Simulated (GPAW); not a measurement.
# Alpha-Al2Se3 ferroelectric layer monolayer: work function by functional and basis, part 4 of 4

Aim: the work function of both faces of alpha-Al2Se3 ferroelectric layer monolayer, and its spread over functionals and bases. Where a layer proves gapped, the work function hangs on where the smearing puts the Fermi level, and the band edges take its place.

GPAW 26.7.0; GPAW, PAW setups; layer in a repeated cell with vacuum, relaxation of atoms and in-plane cell (the session's first sound run).

So far, upper work function (eV): step 3 (plane waves, PBE) 5.63; step 4 (OptPBE vdW: xc = "optPBE-vdW", GPAW, PAW setups, GPAW) 5.83; step 5 (self-consistent run: xc = "LDA") 5.89; step 6 (self-consistent run: xc = "RPBE") 5.54; step 7 (self-consistent run: xc = "vdW-DF2", GPAW, PAW setups, GPAW) 6.08.

## (8) Self-consistent run: xc = "revPBE"

Level of this step: GPAW, PAW setups; slab in vacuum (GPAW).

The same geometry under revPBE, to see how far the functional moves the levels against the vacuum.

The input, run.py:

```python
import json
import numpy as np
from ase import Atoms
from gpaw import GPAW, PW

slab = Atoms(
    ['Se', 'Al', 'Se', 'Al', 'Se'],
    positions=[
        [-0.00000, -0.00000, 7.00000],
        [-0.00000, 2.18803, 8.13295],
        [-0.00000, 2.18803, 10.46756],
        [1.89489, 1.09402, 12.04588],
        [0.00000, 0.00000, 13.27187]],
    cell=[[3.78978, -0.0, 0.0], [-1.89489, 3.28205, 0.0], [0.0, 0.0, 20.2719]],
    pbc=[True, True, False])

slab.calc = GPAW(mode=PW(400), xc='revPBE', kpts={'size': (9, 9, 1), 'gamma': True},
                 occupations={'name': 'fermi-dirac', 'width': 0.05}, nbands='200%',
                 convergence={'density': 1e-05}, maxiter=200,
                 poissonsolver={'dipolelayer': 'xy'},
                 symmetry={'tolerance': 1e-3}, txt='slab.txt')
result = {}
energy = slab.get_potential_energy()
fermi = slab.calc.get_fermi_level()
v = slab.calc.get_electrostatic_potential().mean((0, 1)) - fermi
n = slab.calc.get_pseudo_density().mean((0, 1))
L = slab.cell[2, 2]
z = np.arange(len(v)) * L / len(v)
low, high = slab.positions[:, 2].min(), slab.positions[:, 2].max()
below, above = np.interp([low - 4.8, high + 4.8], z, v)
slopes = [np.interp(x, z, np.gradient(v, z)) for x in (low - 4.8, high + 4.8)]
eps = np.array([[slab.calc.get_eigenvalues(k, s) for k in range(len(slab.calc.get_ibz_k_points()))]
                for s in range(slab.calc.get_number_of_spins())]) - fermi
top, bottom = eps[eps < 0].max(), eps[eps > 0].min()
dipole = slab.get_dipole_moment()[2]
print(f'energy {energy:.4f} eV, Fermi level {fermi:.4f} eV, dipole {dipole:.5f} e A')
print(f'potential 4.8 A off the faces, from the Fermi level: lower {below:.4f} eV, upper {above:.4f} eV')
print(f'slope of the potential there: lower {slopes[0]:.5f}, upper {slopes[1]:.5f} eV/A')
print(f'nearest levels on the mesh: {top:.4f} and {bottom:.4f} eV')
print('magnetic moment', round(slab.get_magnetic_moment(), 3))
result.update(energy=energy, fermi=fermi, dipole=dipole, below=below, above=above, slopes=slopes, edges=[top, bottom],
              z=z.tolist(), v=v.tolist(), n=n.tolist(), positions=slab.positions.tolist(),
              forces=slab.get_forces(apply_constraint=False).tolist(), moments=slab.get_magnetic_moments().tolist())
json.dump(result, open('result.json', 'w'))
```

Command:

```sh
$ OMP_NUM_THREADS=1 OPENBLAS_NUM_THREADS=1 python run.py
```

The log of the run:

```text
energy -20.7621 eV, Fermi level 0.0848 eV, dipole -0.12244 e A
potential 4.8 A off the faces, from the Fermi level: lower 3.7516 eV, upper 5.5363 eV
slope of the potential there: lower -0.00010, upper 0.00014 eV/A
nearest levels on the mesh: -0.8731 and 0.8663 eV
magnetic moment 0.0
```

Elapsed: 27 s, on 1 thread of AMD EPYC 7R13 (Zen 3), shared host; peak memory 0.2 GiB.

Numbers from this step:

| Item | Value |
| --- | --- |
| dipole along the normal | -0.1224 e·Å |
| levels nearest the Fermi level on the mesh | -0.8731, 0.8663 eV from the Fermi level |
| upper work function | 5.536 eV |
| lower work function | 3.752 eV |
| upper ionisation energy | 6.409 eV |

The electrostatic potential energy of an electron (without an applied field's), less the Fermi level, planar mean oscillates, so the rows of the table below give means over windows of 0.5 Å about each position, cut where the curve ends. Its maxima inside the range that stand out by 2 % of the span (Å: eV): 7.71: -9.15, 9.40: 1.41, 11.30: -3.09, 12.56: -6.30, 18.48: 5.54. Its minima: 7.07: -17.1, 8.02: -10.0, 10.45: -14.6, 12.04: -8.39, 13.20: -14.9.

Table of electrostatic potential energy of an electron (without an applied field's), less the Fermi level, planar mean by z; means over each step:

```
z (Å)  electrostatic potential energy of an electron (without an applied field's), less the Fermi level, planar mean (eV)
  0.0                                                                                                                4.32
  0.5                                                                                                                3.80
  1.0                                                                                                                3.75
  1.5                                                                                                                3.75
  2.0                                                                                                                3.75
  2.5                                                                                                                3.75
  3.0                                                                                                                3.75
  3.5                                                                                                                3.75
  4.0                                                                                                                3.74
  4.5                                                                                                                3.72
  5.0                                                                                                                3.63
  5.5                                                                                                                3.20
  6.0                                                                                                                1.31
  6.5                                                                                                               -5.80
  7.0                                                                                                               -15.7
  7.5                                                                                                               -10.9
  8.0                                                                                                               -9.68
  8.5                                                                                                               -6.10
  9.0                                                                                                              -0.384
  9.5                                                                                                               0.867
 10.0                                                                                                               -5.24
 10.5                                                                                                               -13.1
 11.0                                                                                                               -5.73
 11.5                                                                                                               -4.26
 12.0                                                                                                               -7.82
 12.5                                                                                                               -6.83
 13.0                                                                                                               -11.5
 13.5                                                                                                               -10.4
 14.0                                                                                                               0.291
 14.5                                                                                                                4.32
 15.0                                                                                                                5.26
 15.5                                                                                                                5.47
 16.0                                                                                                                5.52
 16.5                                                                                                                5.53
 17.0                                                                                                                5.54
 17.5                                                                                                                5.54
 18.0                                                                                                                5.54
 18.5                                                                                                                5.54
 19.0                                                                                                                5.54
 19.5                                                                                                                5.54
 20.0                                                                                                                5.33
```

The highest filled level lies 0.873 eV under the Fermi level, so the ionisation energy from the upper face is 5.536 + 0.873 = 6.409 eV, against 6.481 eV in the base run.

## (9) Real-space grid: mode = "fd"

A real-space grid is a second complete basis, so it checks the plane-wave result.

run.py: that of step 8 with these lines changed.

```diff
@@ -3,3 +3,3 @@
 from ase import Atoms
-from gpaw import GPAW, PW
+from gpaw import GPAW
 
@@ -16,3 +16,3 @@
 
-slab.calc = GPAW(mode=PW(400), xc='revPBE', kpts={'size': (9, 9, 1), 'gamma': True},
+slab.calc = GPAW(mode='fd', h=0.18, xc='PBE', kpts={'size': (9, 9, 1), 'gamma': True},
                  occupations={'name': 'fermi-dirac', 'width': 0.05}, nbands='200%',
```

The log of the run:

```text
energy -21.9745 eV, Fermi level -4.7535 eV, dipole -0.12060 e A
potential 4.8 A off the faces, from the Fermi level: lower 3.8762 eV, upper 5.6308 eV
slope of the potential there: lower -0.00009, upper 0.00008 eV/A
nearest levels on the mesh: -0.8490 and 0.8438 eV
magnetic moment 0.0
```

Elapsed: 1.9 min, on 1 thread; peak memory 0.55 GiB.

This step gave:

- dipole along the normal: -0.1206 e·Å
- levels nearest the Fermi level on the mesh: -0.8490, 0.8438 eV from the Fermi level
- upper work function: 5.631 eV
- lower work function: 3.876 eV
- upper ionisation energy: 6.480 eV

The highest filled level lies 0.849 eV under the Fermi level, so the ionisation energy from the upper face is 5.631 + 0.849 = 6.480 eV, against 6.481 eV in the base run.

## (10) Atomic orbitals: mode = "lcao"

Atom-centred orbitals end a few angstrom from the surface, which tests how much the density's tail matters.

run.py: that of step 9 with these lines changed.

```diff
@@ -16,4 +16,4 @@
 
-slab.calc = GPAW(mode='fd', h=0.18, xc='PBE', kpts={'size': (9, 9, 1), 'gamma': True},
-                 occupations={'name': 'fermi-dirac', 'width': 0.05}, nbands='200%',
+slab.calc = GPAW(mode='lcao', basis='dzp', h=0.18, xc='PBE', kpts={'size': (9, 9, 1), 'gamma': True},
+                 occupations={'name': 'fermi-dirac', 'width': 0.05}, nbands='120%',
                  convergence={'density': 1e-05}, maxiter=200,
```

The log of the run:

```text
energy -21.2766 eV, Fermi level -4.5242 eV, dipole -0.12742 e A
potential 4.8 A off the faces, from the Fermi level: lower 3.5973 eV, upper 5.4510 eV
slope of the potential there: lower 0.00000, upper 0.00000 eV/A
nearest levels on the mesh: -0.8580 and 0.8520 eV
magnetic moment 0.0
```

The job ended after 98 s (1 thread; peak memory 0.32 GiB).

Numbers from this step:

- dipole along the normal: -0.1274 e·Å
- levels nearest the Fermi level on the mesh: -0.8580, 0.8520 eV from the Fermi level
- upper work function: 5.451 eV
- lower work function: 3.597 eV
- upper ionisation energy: 6.309 eV

The electrostatic potential energy of an electron (without an applied field's), less the Fermi level, planar mean oscillates, so the rows of the table below give means over windows of 0.5 Å about each position, cut where the curve ends. Its maxima inside the range that stand out by 2 % of the span (Å: eV): 7.69: -9.24, 9.41: 1.45, 11.31: -3.08, 12.58: -6.38. Its minima: 7.06: -17.3, 8.05: -10.1, 10.50: -14.5, 12.04: -8.43, 13.21: -15.0.

Table of electrostatic potential energy of an electron (without an applied field's), less the Fermi level, planar mean by z; means over each step:

z (Å), electrostatic potential energy of an electron (without an applied field's), less the Fermi level, planar mean (eV) and a bar from the least value:
```
      0.0        3.8 ############################
      0.5        3.6 ###########################
      1.0        3.6 ###########################
      1.5        3.6 ###########################
      2.0        3.6 ###########################
      2.5        3.6 ###########################
      3.0        3.6 ###########################
      3.5        3.6 ###########################
      4.0        3.6 ###########################
      4.5        3.6 ###########################
      5.0        3.5 ###########################
      5.5        3.2 ###########################
      6.0        1.3 ########################
      6.5       -5.8 ##############
      7.0      -15.8 
      7.5      -10.9 #######
      8.0       -9.7 #########
      8.5       -6.0 ##############
      9.0       -0.3 ######################
      9.5        0.9 ########################
     10.0       -5.2 ###############
     10.5      -13.0 ####
     11.0       -5.6 ##############
     11.5       -4.2 ################
     12.0       -7.9 ###########
     12.5       -6.9 #############
     13.0      -11.6 ######
     13.5      -10.4 ########
     14.0        0.4 #######################
     14.5        4.4 ############################
     15.0        5.3 ##############################
     15.5        5.4 ##############################
     16.0        5.5 ##############################
     16.5        5.5 ##############################
     17.0        5.5 ##############################
     17.5        5.5 ##############################
     18.0        5.5 ##############################
     18.5        5.5 ##############################
     19.0        5.5 ##############################
     19.5        5.5 ##############################
     20.0        5.5 ##############################
```

The highest filled level lies 0.858 eV under the Fermi level, so the ionisation energy from the upper face is 5.451 + 0.858 = 6.309 eV, against 6.481 eV in the base run.

## (11) Cost and result by level

Times are for 1 thread of AMD EPYC 7R13 (Zen 3), shared host. Results by setting:

```
no.         run  upper ionisation energy (eV)     time  memory (GiB)
  1          pw                         6.481     30 s           0.2
  2  optPBE vdW                         6.722     45 s          0.36
  3         LDA                         6.690     32 s           0.2
  4        RPBE                         6.417     30 s           0.2
  5     vdW DF2                         6.851     58 s          0.36
  6      revPBE                         6.409     27 s           0.2
  7          fd                         6.480  1.9 min          0.55
  8        lcao                         6.309     98 s          0.32
```

## (12) Side by side

Results and costs are gathered.

This step: comparison of work functions, dipole and cost (GPAW 26.7.0).

Ladder, by row:

```
      step  code  work function, upper (eV)  work function, lower (eV)  dipole (e Å)  wall time (s)  peak memory (GiB)  threads
        pw  GPAW                      5.632                      3.877       -0.1205          30.39                0.2        1
optPBE-vdW  GPAW                      5.831                      4.041       -0.1229          44.67               0.36        1
       LDA  GPAW                      5.889                      4.178       -0.1174          31.54                0.2        1
      RPBE  GPAW                      5.537                      3.745       -0.1229          29.82                0.2        1
   vdW-DF2  GPAW                      6.079                      4.313       -0.1211          57.72               0.36        1
    revPBE  GPAW                      5.536                      3.752       -0.1224          27.32                0.2        1
        fd  GPAW                      5.631                      3.876       -0.1206          116.4               0.55        1
      lcao  GPAW                      5.451                      3.597       -0.1274          97.57               0.32        1
```

## (13) A changed run

One more run, with changed settings.

This step: GPAW, PAW setups; slab in vacuum (GPAW 26.7.0).

run.py: that of step 10 with these lines changed.

```diff
@@ -3,3 +3,3 @@
 from ase import Atoms
-from gpaw import GPAW
+from gpaw import GPAW, PW
 
@@ -16,5 +16,5 @@
 
-slab.calc = GPAW(mode='lcao', basis='dzp', h=0.18, xc='PBE', kpts={'size': (9, 9, 1), 'gamma': True},
-                 occupations={'name': 'fermi-dirac', 'width': 0.05}, nbands='120%',
-                 convergence={'density': 1e-05}, maxiter=200,
+slab.calc = GPAW(mode=PW(400), xc='pbe96', kpts={'size': (9, 9, 1), 'gamma': True},
+                 occupations={'name': 'fermi-dirac', 'width': 0.05}, nbands='200%',
+                 convergence={'density': 1e-05}, maxiter=75,
                  poissonsolver={'dipolelayer': 'xy'},
```

The log of the run:

```text
NameError: Unknown functional: pbe96.
```

The job ended after 1.3 s (1 thread; peak memory 0.1 GiB).

The program refused the input before any cycle.

The program's message: “NameError: Unknown functional: pbe96.”

The change that led to it: xc = "pbe96".

## (14) Summary of results

```
work function, upper and lower face (Fermi level placed in the gap by the smearing) : 5.632 and 3.877 eV
ionisation energy from the upper face (highest filled level on the mesh)            : 6.48 eV
electron affinity from the upper face (lowest empty Kohn-Sham level on the mesh)    : 4.79 eV
dipole along the normal                                                             : -0.120 e Å
```

**Reading.** With plane waves and PBE the ionisation energy from the upper face is 6.48 eV and the Kohn-Sham electron affinity 4.79 eV. The two faces differ by 1.8 eV, the step that the slab's dipole makes (e p/(ε0 A) gives 1.8 eV), so the dipole layer is needed. The levels nearest the Fermi level on the mesh lie 1.69 eV apart, so the slab is gapped there: the smearing puts the Fermi level inside the gap, and from either face the ionisation energy is the work function plus 0.85 eV. Both are Kohn-Sham levels on the mesh, and semilocal gaps are too small, so the affinity tends to come out too large and the ionisation energy too small. Work functions of a gapped slab move with the place of the Fermi level in the gap; over the runs without a planted fault the highest filled level on the mesh lies 6.31 (lcao) to 6.85 eV (vdW-DF2) under the upper vacuum level. The relaxation of atoms and cell ran in a fully periodic cell without the dipole layer, so the atoms of this polar layer felt a small spurious field. The layer's cell and atoms come from the relaxation; spin-orbit coupling and temperature are left out.

[Logs are printed without paths, hosts, clocks, repeated set-up lines and the standing remarks that a program may print on its own settings, such as how far it seeks lower states.]

[Hosts, paths, dates, database ids (printed as entryN), source tags and the programs' standing remarks are cut or masked in the printed files.]
